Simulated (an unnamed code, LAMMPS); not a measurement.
# A ladder of settings on liquid mixture of pyrrole and H2O at 300 K (175 atoms), part 2 of 3

Aim: see how far forces, energy, pressure and gap of liquid mixture of pyrrole and H2O at 300 K (175 atoms) move when the settings change, and what each change costs. A setting counts as converged where the r.m.s. difference of forces stays under 1 % of the r.m.s. force.

unnamed code; Kohn-Sham DFT, PBE+D3(BJ), PAW (set soft_2), plane waves.

The cell: 64 C, 16 N, 90 H and 5 O. The network of contacts between molecules at the start is that of the classical potential that made the cell. The density was typed from a rule of thumb and may lie off the real one at this temperature. Only the Γ point is sampled in the main run, in a cell whose shortest periodic width is 13 Å.

So far. Step 4 (Support functions high): Forces differ from the reference by 6.2 meV/Å r.m.s., 0.64 % of their size, within a tolerance of 1 %; the energy by -3.9 meV/atom and the pressure by -0.029 GPa. It took 4.6 min and 18 cycles; the reference's time can't be set against it, since the two runs asked for unlike analyses.

## 5. Cutoff 250 eV

A lower cutoff means fewer plane waves; the question is what that does to the forces. It goes from 420 to 250 eV.

This step: Kohn-Sham DFT, PBE+D3(BJ), PAW (set soft_2), plane waves (unnamed code).

Contents of input.yaml:

```yaml
crystal:
  lattice:
    - [12.57343, 0.0, 0.0]
    - [0.0, 12.57343, 0.0]
    - [0.0, 0.0, 12.57343]
  atoms:
    [... the 175 atom lines of step 3 ...]
kpoints:
  mp_grid: { grid: [1, 1, 1] }
hamiltonian:
  xc: pbe
  dispersion: d3bj
scf:
  occupations: { method: fermi_dirac, width: 0.025 }
output:
  forces: true
  stress: true
  populations: true
  dos:
    method: { smearing: { sigma: 0.15 } }
    de: 0.1
    projected: { site_lists: { C: [C], H: [H], "N": ["N"], O: [O] } }
  eigenvalues: true
basis:
  ecutwfc: "250 eV"
```

The run is started by

```bash
> dft run input.yaml --threads 8 --pin off --max-ram 15872MiB --backend cpu --events-out ev --progress --plain --runs-dir out
```

Numbers of over 12 decimals in the logs are rounded to 6 here.

The program printed:

```text
Warning: basis.ecutwfc = 250 eV is below the records' recommended 420 eV, and the density's cutoff is lower with it unless basis.ecutrho_ratio is high enough to keep the records' density cutoff: compare with a run at a higher cutoff
[...]
Crystal: 175 atoms, lattice volume = 1987.748 Å³
Basis set: ecut = 250 eV, 17845 PW (Γ), exchange–correlation on 144×144×144 points (8 copies of the dense FFT grid, shifted against one another)
Bands: 403, of which v1, the nominal top of the filled ones, is band 228 counted from 1 (227 counted from 0)
Symmetry: 1 space group operations
[...]
k-points: 1
[...]
SCF iter   1: F=—  HF=-26408.954578 eV  |F-HF|=—  |Δ(HF+E_count)|=         —  Δρ=2.45e-2  dr2=4.46e0  ethr=1.77e-3  ⟨swp⟩=6.0  Hψ=1854  notcnv=0  defer=63
[...]
SCF iter  10: F=-26408.603165 eV  HF=-26408.603165 eV  |F-HF|=3.80e-8  |Δ(HF+E_count)|=   2.43e-7  Δρ=1.80e-6  dr2=8.51e-8  ethr=2.19e-11  ⟨swp⟩=16.0  Hψ=2564  notcnv=0
SCF 1 converged in 10 iterations: F = -26408.603165 eV  dr2 = 8.51e-8
[...]
SCF converged after 10 iterations
Free energy (F): -26408.603165 eV
[...]
Internal energy: -26408.603165 eV  (E = F + TS)
E sigma→0 (E₀):  -26408.603165 eV
Fermi energy:    1.625989 eV
[...]
--- Forces (eV/Å), atoms counted from 1 ---
  atom   1  C     -0.08149923    -0.56114446     0.47153000
  atom   2  C      0.61573571     0.24695495     0.25157082
  atom   3  C     -0.39327246     0.37597361     0.35200913
  atom   4  N      1.31130855    -0.72563798    -1.45693714
  atom   5  C      0.17069779     0.76650807    -1.20451748
  atom   6  H      0.44335833    -0.14027255    -1.65080963
  atom   7  H      1.00272874     0.43391041     0.44840099
  atom   8  H      0.00473073     0.30704593     1.82706498
  atom   9  H     -1.98003293    -0.69029940     1.22438459
  atom  10  H     -0.69117168    -0.26352186    -0.12246845
  atom  11  C     -0.18072397    -0.27638324    -0.41025212
  atom  12  C      0.16057626     0.34502189    -0.25646705
  atom  13  C     -0.35960970    -0.75266560     0.68073818
  atom  14  N      0.35302805     1.08182424    -1.26140006
[...]
atom 174  H      0.28395936     1.01350040    -0.84979452
  atom 175  H     -0.68403769    -0.90015952     1.02537253
  max |Σ_I F_I| component: 1.45e-4 eV/Å
--- Stress (GPa, compression-positive) ---
        5.026932       0.562836       0.946372
        0.562836       3.305256       0.317715
        0.946372       0.317715       5.521936
  P = ⅓ Tr σ = 4.6180 GPa (46.180 kbar)
--- Band table (eV) ---
[...]
--- Löwdin populations: 175 sites ---
  site symbol       q [e]
     0      C      4.2212
     1      C      4.1937
     2      C      4.0921
[...]
174      H      0.6055
  spilling = 0.012990 (of n_electrons = 456.000000)
```

Elapsed: 7.7 s, on 8 threads of Intel Xeon Platinum 8488C (Sapphire Rapids), shared host; peak memory 1.5 GiB; 50 s of CPU time.

The program notes that the cutoff lies under the one recommended for these potentials.

Forces differ from the reference by 286 meV/Å r.m.s., 30 % of their size, far over a tolerance of 1 %; the energy by +398 meV/atom, the pressure by +2.1 GPa and the gap by -0.070 eV. The setting is coarser than the default on purpose.

## 6. K-mesh 2×2×2

A denser mesh tests the sampling of the Brillouin zone.

Changes to input.yaml since step 5:

```diff
@@ -8,3 +8,3 @@
 kpoints:
-  mp_grid: { grid: [1, 1, 1] }
+  mp_grid: { grid: [2, 2, 2] }
 hamiltonian:
@@ -23,3 +23 @@
   eigenvalues: true
-basis:
-  ecutwfc: "250 eV"
```

The program printed:

```text
[...]
Crystal: 175 atoms, lattice volume = 1987.748 Å³
Basis set: ecut = 420 eV, 38911 PW (Γ), exchange–correlation on 180×180×180 points (8 copies of the dense FFT grid, shifted against one another)
Bands: 403, of which v1, the nominal top of the filled ones, is band 228 counted from 1 (227 counted from 0)
Symmetry: 1 space group operations
[...]
k-points: 8
[...]
SCF iter   1: F=—  HF=-26478.579553 eV  |F-HF|=—  |Δ(HF+E_count)|=         —  Δρ=7.68e-3  dr2=1.65e0  ethr=1.77e-3  ⟨swp⟩=6.0  Hψ=14929  notcnv=0  defer=504
[...]
SCF iter   9: F=—  HF=-26478.210324 eV  |F-HF|=—  |Δ(HF+E_count)|=   1.46e-7  Δρ=2.77e-6  dr2=1.62e-7  ethr=5.28e-10  ⟨swp⟩=2.0  Hψ=3658  notcnv=0  defer=1358
SCF iter  10: F=-26478.210324 eV  HF=-26478.210324 eV  |F-HF|=7.74e-9  |Δ(HF+E_count)|=   1.16e-7  Δρ=1.13e-6  dr2=2.93e-8  ethr=2.19e-11  ⟨swp⟩=14.9  Hψ=20884  notcnv=0
SCF 1 converged in 10 iterations: F = -26478.210324 eV  dr2 = 2.93e-8
[...]
SCF converged after 10 iterations
Free energy (F): -26478.210324 eV
[...]
Internal energy: -26478.210324 eV  (E = F + TS)
E sigma→0 (E₀):  -26478.210324 eV
Fermi energy:    1.638594 eV
[...]
Σ components = -26478.210324   (vs F -26478.210324, Δ=0.00e0)
--- Forces (eV/Å), atoms counted from 1 ---
  atom   1  C     -0.41162565    -0.67971490     1.08085993
  atom   2  C      0.03406267    -0.01431394     0.08488064
  atom   3  C     -0.47507290     0.29481027    -0.40115347
  atom   4  N      2.21939654    -0.51267475    -1.86845141
[...]
atom 175  H     -0.48014658    -0.81610551     0.87186867
  max |Σ_I F_I| component: 6.59e-5 eV/Å
--- Stress (GPa, compression-positive) ---
        3.349686       0.424888       0.859154
        0.424888       1.344747       0.370107
        0.859154       0.370107       2.884898
  P = ⅓ Tr σ = 2.5264 GPa (25.264 kbar)
--- Band table (eV; the first three rows and the last of 8) ---
[...]
--- Löwdin populations: 175 sites ---
  site symbol       q [e]
     0      C      4.2197
     1      C      4.1918
     2      C      4.0947
[...]
174      H      0.6157
  spilling = 0.013005 (of n_electrons = 456.000000)
```

Elapsed: 1.9 min, on 8 threads; peak memory 12 GiB.

The program notes that it cut back its work space to fit the memory limit.

Forces differ from the reference by 1.1 meV/Å r.m.s., 0.11 % of their size, well within a tolerance of 1 %; the energy by +0.086 meV/atom. It took 1.9 min and 10 cycles; the reference's time can't be set against it, since the two runs asked for unlike analyses.

## 7. Functional LDA (no dispersion)

LDA has no gradient correction and tends to overbind. Besides, the dispersion term is dropped.

This step: Kohn-Sham DFT, LDA, PAW (set soft_2), plane waves (unnamed code).

Changes to input.yaml since step 6:

```diff
@@ -8,6 +8,5 @@
 kpoints:
-  mp_grid: { grid: [2, 2, 2] }
+  mp_grid: { grid: [1, 1, 1] }
 hamiltonian:
-  xc: pbe
-  dispersion: d3bj
+  xc: lda
 scf:
@@ -17,3 +16,3 @@
   stress: true
-  populations: true
+  populations: intrinsic
   dos:
```

The program printed:

```text
[...]
Crystal: 175 atoms, lattice volume = 1987.748 Å³
Basis set: ecut = 420 eV, 38911 PW (Γ)
Bands: 403, of which v1, the nominal top of the filled ones, is band 228 counted from 1 (227 counted from 0)
Symmetry: 1 space group operations
[...]
k-points: 1
[...]
SCF iter   1: F=—  HF=-25708.139945 eV  |F-HF|=—  |Δ(HF+E_count)|=         —  Δρ=1.10e-2  dr2=2.46e0  ethr=1.77e-3  ⟨swp⟩=6.0  Hψ=1866  notcnv=0  defer=69
[...]
SCF iter   9: F=—  HF=-25707.315046 eV  |F-HF|=—  |Δ(HF+E_count)|=   1.66e-6  Δρ=4.02e-6  dr2=4.51e-7  ethr=7.09e-10  ⟨swp⟩=2.0  Hψ=458  notcnv=0  defer=171
SCF iter  10: F=-25707.315047 eV  HF=-25707.315047 eV  |F-HF|=1.10e-8  |Δ(HF+E_count)|=   3.55e-7  Δρ=1.47e-6  dr2=5.49e-8  ethr=2.19e-11  ⟨swp⟩=15.0  Hψ=2708  notcnv=0
SCF 1 converged in 10 iterations: F = -25707.315047 eV  dr2 = 5.49e-8
[...]
SCF converged after 10 iterations
Free energy (F): -25707.315047 eV
[...]
Internal energy: -25707.315047 eV  (E = F + TS)
E sigma→0 (E₀):  -25707.315047 eV
Fermi energy:    1.264431 eV
[...]
Σ components = -25707.315047   (vs F -25707.315047, Δ=0.00e0)
--- Forces (eV/Å), atoms counted from 1 ---
  atom   1  C     -0.88019113    -0.71991839     1.72314202
  atom   2  C     -0.67191298    -0.27540979    -0.12315779
  atom   3  C     -0.63075083     0.15730393    -1.31442778
  atom   4  N      3.12398950    -0.27080991    -2.21975815
[...]
atom 175  H     -0.26740256    -0.68232827     0.66894662
  max |Σ_I F_I| component: 5.54e-5 eV/Å
--- Stress (GPa, compression-positive) ---
        1.731310       0.381600       0.750004
        0.381600      -0.292554       0.366269
        0.750004       0.366269       0.829076
  P = ⅓ Tr σ = 0.7559 GPa (7.559 kbar)
--- Band table (eV) ---
[...]
--- intrinsic populations: 175 sites ---
  site symbol       q [e]
     0      C      4.2799
     1      C      4.2572
     2      C      4.1607
[...]
174      H      0.6224
  spilling = 0.000000 (of n_electrons = 456.000000)
```

It took 11 s on 8 threads; peak memory 2.5 GiB; 74 s of CPU time.

Keys that differ from the reference: hamiltonian.dispersion removed and hamiltonian.xc = "lda".

Forces differ from the reference by 359 meV/Å r.m.s., 37 % of their size; the pressure by -1.8 GPa and the gap by -0.19 eV.

## 8. Support functions low

The cell is solved in localised support functions.

This step: Kohn-Sham DFT, PBE+D3(BJ), PAW (set soft_2), localised support functions (low) (unnamed code).

input.yaml, the sections that differ from step 7:

```yaml
hamiltonian:
  xc: pbe
  dispersion: d3bj
scf:
  occupations: { method: fermi_dirac, width: 0.025 }
  eigensolver: { kind: { support_functions: { accuracy: low } } }
  max_iter: 150
output:
  forces: true
  stress: true
  populations: true
  dos:
    method: { smearing: { sigma: 0.15 } }
    de: 0.1
    projected: { site_lists: { C: [C], H: [H], "N": ["N"], O: [O] } }
  eigenvalues: true
# crystal, kpoints: as in step 7
```

The program printed:

```text
[...]
Crystal: 175 atoms, lattice volume = 1987.748 Å³
Basis set: ecut = 420 eV, 38911 PW (Γ), exchange–correlation on 180×180×180 points (8 copies of the dense FFT grid, shifted against one another)
Bands: 274, of which v1, the nominal top of the filled ones, is band 228 counted from 1 (227 counted from 0)
Symmetry: 1 space group operations
k-points: 1
[...]
SCF iter   1: F=—  HF=-26514.054509 eV  |F-HF|=—  |Δ(HF+E_count)|=         —  Δρ=1.10e-1  dr2=2.99e2  ethr=1.00e-1
[...]
SCF iter  10: F=—  HF=-26478.879567 eV  |F-HF|=—  |Δ(HF+E_count)|=   2.62e-3  Δρ=7.79e-5  dr2=1.74e-4  ethr=1.68e-7  κ⁻¹=7.4e-6(r=7)
SCF iter  11: F=-26478.883079 eV  HF=-26478.883090 eV  |F-HF|=1.02e-5  |Δ(HF+E_count)|=   3.52e-3  Δρ=3.40e-5  dr2=3.40e-5  ethr=3.81e-8
SCF 1 converged in 11 iterations: F = -26478.897631 eV  dr2 = 3.40e-5
[...]
SCF converged after 11 iterations
[...]
Free energy (F): -26478.897631 eV
[...]
Internal energy: -26478.897631 eV  (E = F + TS)
E sigma→0 (E₀):  -26478.897631 eV
Fermi energy:    1.623039 eV
[...]
Σ components = -26478.897631   (vs F -26478.897631, Δ=0.00e0)
--- Forces (eV/Å), atoms counted from 1 ---
  atom   1  C     -0.40695657    -0.67943093     1.07262073
  atom   2  C      0.03996383    -0.01322561     0.08771659
  atom   3  C     -0.47698026     0.29598244    -0.38740031
  atom   4  N      2.20910966    -0.51752718    -1.86262213
[...]
atom 175  H     -0.49972260    -0.82379881     0.88581669
  max |Σ_I F_I| component: 4.58e-3 eV/Å
--- Stress (GPa, compression-positive) ---
        3.323296       0.422042       0.857627
        0.422042       1.318102       0.372711
        0.857627       0.372711       2.854033
  P = ⅓ Tr σ = 2.4985 GPa (24.985 kbar)
--- Band table (eV) ---
[...]
--- Löwdin populations: 175 sites ---
  site symbol       q [e]
     0      C      4.2196
     1      C      4.1918
     2      C      4.0947
[...]
174      H      0.6158
  spilling = 0.013007 (of n_electrons = 456.000000)
[...]
```

Run time: 77 s. Hardware: 8 threads; peak memory 3.8 GiB; 9.6 min of CPU time.

Keys that differ from the reference: support_functions.accuracy = "low" and scf.max_iter = 150.

Forces differ from the reference by 6.5 meV/Å r.m.s., 0.67 % of their size, within a tolerance of 1 %; the energy by -3.8 meV/atom and the pressure by -0.028 GPa. It took 77 s and 11 cycles; the reference's time can't be set against it, since the two runs asked for unlike analyses.

## 9. Cutoff 300 eV

The basis is cut, and this run measures the price in accuracy. It goes from 420 to 300 eV.

This step: Kohn-Sham DFT, PBE+D3(BJ), PAW (set soft_2), plane waves (unnamed code).

Changes to input.yaml since step 8:

```diff
@@ -14,4 +14,2 @@
   occupations: { method: fermi_dirac, width: 0.025 }
-  eigensolver: { kind: { support_functions: { accuracy: low } } }
-  max_iter: 150
 output:
@@ -25 +23,3 @@
   eigenvalues: true
+basis:
+  ecutwfc: "300 eV"
```

The program printed:

```text
[...]
Crystal: 175 atoms, lattice volume = 1987.748 Å³
Basis set: ecut = 300 eV, 23583 PW (Γ), exchange–correlation on 144×144×144 points (8 copies of the dense FFT grid, shifted against one another)
Bands: 403, of which v1, the nominal top of the filled ones, is band 228 counted from 1 (227 counted from 0)
Symmetry: 1 space group operations
[...]
k-points: 1
[...]
SCF iter   1: F=—  HF=-26460.378734 eV  |F-HF|=—  |Δ(HF+E_count)|=         —  Δρ=1.15e-2  dr2=1.82e0  ethr=1.77e-3  ⟨swp⟩=6.0  Hψ=1859  notcnv=0  defer=63
[...]
SCF iter  10: F=-26460.211777 eV  HF=-26460.211777 eV  |F-HF|=8.61e-9  |Δ(HF+E_count)|=   1.71e-7  Δρ=1.23e-6  dr2=3.51e-8  ethr=2.19e-11  ⟨swp⟩=14.0  Hψ=2746  notcnv=0
SCF 1 converged in 10 iterations: F = -26460.211777 eV  dr2 = 3.51e-8
[...]
SCF converged after 10 iterations
Free energy (F): -26460.211777 eV
[...]
Internal energy: -26460.211777 eV  (E = F + TS)
E sigma→0 (E₀):  -26460.211777 eV
Fermi energy:    1.622413 eV
[...]
--- Forces (eV/Å), atoms counted from 1 ---
  atom   1  C     -0.33220380    -0.65148620     0.91673710
  atom   2  C      0.20249993     0.06235510     0.11107393
  atom   3  C     -0.43589007     0.33219059    -0.17006009
  atom   4  N      1.91411693    -0.57460104    -1.74772203
  atom   5  C      0.41404900     1.04938888    -0.84207411
  atom   6  H      0.44035056    -0.14605254    -1.66242935
  atom   7  H      1.00165470     0.43430617     0.44461376
  atom   8  H      0.02399400     0.31402814     1.86679363
  atom   9  H     -2.21859914    -0.75510776     1.30767171
  atom  10  H     -0.66683209    -0.25608392    -0.10214309
  atom  11  C     -0.12523084    -0.13612875    -0.87442005
  atom  12  C      0.56176974     0.68525838    -0.25070431
  atom  13  C     -0.17030996    -0.68831710     1.19247739
  atom  14  N     -0.03559030     0.74203629    -0.93160247
[...]
atom 174  H      0.32644938     0.79435538    -0.72129923
  atom 175  H     -0.49097822    -0.82473451     0.88398768
  max |Σ_I F_I| component: 8.44e-5 eV/Å
--- Stress (GPa, compression-positive) ---
        4.167000       0.490829       0.911805
        0.490829       2.164277       0.357281
        0.911805       0.357281       4.017540
  P = ⅓ Tr σ = 3.4496 GPa (34.496 kbar)
--- Band table (eV) ---
[...]
--- Löwdin populations: 175 sites ---
  site symbol       q [e]
     0      C      4.2204
     1      C      4.1927
     2      C      4.0939
[...]
174      H      0.6113
  spilling = 0.013006 (of n_electrons = 456.000000)
```

Wall time 8.5 s (8 threads); peak memory 1.8 GiB.

Forces differ from the reference by 90 meV/Å r.m.s., 9.3 % of their size, far over a tolerance of 1 %; the energy by +103 meV/atom, the pressure by +0.92 GPa and the gap by -0.018 eV. The setting is coarser than the default on purpose.

## 10. JTH PAW set (1380 eV)

The potentials are swapped, which tests an error that a higher cutoff doesn't remove. Both sets freeze the same number of core electrons. Besides, the cutoff goes from 420 to 1380 eV.

This step: Kohn-Sham DFT, PBE+D3(BJ), PAW (jth set), plane waves (unnamed code).

Changes to input.yaml since step 9:

```diff
@@ -12,2 +12,3 @@
   dispersion: d3bj
+  pseudopotentials: { kind: paw, source: jth }
 scf:
@@ -23,3 +24 @@
   eigenvalues: true
-basis:
-  ecutwfc: "300 eV"
```

The program printed:

```text
Warning: <dir> the checks of this C dataset prove no rule for summing its radial tables, as where they were carried onto another mesh than they were made on, and Gregory's rule is taken, under which a leading mesh point left out moves its sums only by what lay on the interval it spanned. [...]
Warning: <dir> the checks of this N dataset prove no rule for summing its radial tables, as where they were carried onto another mesh than they were made on, and Gregory's rule is taken, under which a leading mesh point left out moves its sums only by what lay on the interval it spanned. [...]
Warning: <dir> the checks of this H dataset prove no rule for summing its radial tables, as where they were carried onto another mesh than they were made on, and Gregory's rule is taken, under which a leading mesh point left out moves its sums only by what lay on the interval it spanned. [...]
Warning: <dir> the checks of this O dataset prove no rule for summing its radial tables, as where they were carried onto another mesh than they were made on, and Gregory's rule is taken, under which a leading mesh point left out moves its sums only by what lay on the interval it spanned. [...]
[...]
Crystal: 175 atoms, lattice volume = 1987.748 Å³
Basis set: ecut = 1380 eV, 231349 PW (Γ), exchange–correlation on 432×432×432 points (8 copies of the dense FFT grid, shifted against one another)
Bands: 403, of which v1, the nominal top of the filled ones, is band 228 counted from 1 (227 counted from 0)
Symmetry: 1 space group operations
[...]
k-points: 1
[...]
SCF iter   1: F=—  HF=-26579.581340 eV  |F-HF|=—  |Δ(HF+E_count)|=         —  Δρ=1.10e-1  dr2=2.83e2  ethr=3.10e-3  ⟨swp⟩=8.0  Hψ=4922  notcnv=0  defer=117
[...]
SCF iter  11: F=—  HF=-26479.212444 eV  |F-HF|=—  |Δ(HF+E_count)|=   8.81e-7  Δρ=5.16e-6  dr2=5.87e-7  ethr=2.70e-10  ⟨swp⟩=3.0  Hψ=706  notcnv=0  defer=170
SCF iter  12: F=-26479.212444 eV  HF=-26479.212444 eV  |F-HF|=1.90e-8  |Δ(HF+E_count)|=   4.74e-8  Δρ=9.68e-7  dr2=1.93e-8  ethr=2.19e-11  ⟨swp⟩=42.0  Hψ=5040  notcnv=0
SCF 1 converged in 12 iterations: F = -26479.212444 eV  dr2 = 1.93e-8
[...]
SCF converged after 12 iterations
Free energy (F): -26479.212444 eV
[...]
Internal energy: -26479.212444 eV  (E = F + TS)
E sigma→0 (E₀):  -26479.212444 eV
Fermi energy:    1.621516 eV
[...]
Σ components = -26479.212444   (vs F -26479.212444, Δ=0.00e0)
--- Forces (eV/Å), atoms counted from 1 ---
  atom   1  C     -0.42290262    -0.68722397     1.08987552
  atom   2  C      0.01348759    -0.02303660     0.09261781
  atom   3  C     -0.49239235     0.28621808    -0.41948051
  atom   4  N      2.25869776    -0.50785269    -1.88467451
[...]
atom 175  H     -0.45294370    -0.78700478     0.83887074
  max |Σ_I F_I| component: 2.70e-4 eV/Å
--- Stress (GPa, compression-positive) ---
        3.269575       0.419065       0.856525
        0.419065       1.264376       0.371318
        0.856525       0.371318       2.769914
  P = ⅓ Tr σ = 2.4346 GPa (24.346 kbar)
--- Band table (eV) ---
[...]
--- Löwdin populations: 175 sites ---
  site symbol       q [e]
     0      C      4.2148
     1      C      4.1870
     2      C      4.0869
[...]
174      H      0.6150
  spilling = 0.013439 (of n_electrons = 456.000000)
```

Run time: 2 min. Hardware: 8 threads; peak memory 13 GiB; 15 min of CPU time.

The program notes that it cut back its work space to fit the memory limit. Further notices: radial quadrature taken.

Keys that differ from the reference: hamiltonian.pseudopotentials.kind = "paw" and hamiltonian.pseudopotentials.source = "jth".

Forces differ from the reference by 14 meV/Å r.m.s., 1.5 % of their size; the pressure by -0.091 GPa. It took 2 min and 12 cycles; the reference's time can't be set against it, since the two runs asked for unlike analyses.

(Continued in part 3 of 3.)

[Logs are printed without paths, hosts, clocks, repeated set-up lines and the standing remarks that a program may print on its own settings, such as how far it seeks lower states.]

[Hosts, paths, dates, database ids (printed as entryN), source tags and the programs' standing remarks are cut or masked in the printed files.]
